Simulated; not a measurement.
Entries from a set of simulations; values are calculated unless marked as measured.

```json
{"subject": "Honeycomb SnS bilayer (AA') in a perpendicular field", "lattice_ang": [[3.6254, -0.0, -0.0], [-1.8127, 3.1397, -0.0], [0.0, 0.0, 24.6215]], "atoms": [["S", 0.6667, 0.3333, 0.3655], ["Sn", 0.3333, 0.6667, 0.4259], ["S", 0.3333, 0.6667, 0.5739], ["Sn", 0.6667, 0.3333, 0.6345]], "method": "plane-wave DFT, PBEsol-D3(BJ), built-in PAW (set soft_1); PAW set soft_1 (and 5 further levels or steps)", "program": "unnamed code", "settings_of_one_run": "cutoff 420 eV, 12×12×1 k-mesh, smearing width 0.02585 eV, 2 layers, stack honeycomb SnS bilayer (AA'), PAW set soft 1", "cost": "12 runs, 3.9 min in all on 4 threads of Arm Neoverse V2, shared host (the runs of this entry)", "notes": "The program’s warnings: vacuum below Fermi and xc potential rough in thin density. Semilocal functionals give gaps that are too small, and excitons are not included. The field series itself is without spin-orbit coupling.", "results": {"gap_without_field": "1.26 eV", "ionisation_energy_upper_face": "4.76 eV", "electron_affinity_upper_face": "3.50 eV", "step_between_the_vacuum_levels": "-1.72 eV", "equivalent_conductor_thickness_atoms_held": "8.35 Å", "equivalent_conductor_thickness_atoms_relaxed": "8.42 Å", "largest_split_over_2k_that_stays_linear_in_k_at_0p3_v_a": "0.343 eV Å"}}
```

[Logs are printed without paths, hosts, clocks, repeated set-up lines and the standing remarks that a program may print on its own settings, such as how far it seeks lower states.]

[Hosts, paths, dates, database ids (printed as entryN), source tags and the programs' standing remarks are cut or masked in the printed files.]

[Maps of the electrostatic potential energy from the program leave out the sawtooth potential of an applied field or a dipole correction, so their vacuum need not be flat; planar profiles and work functions include it.]
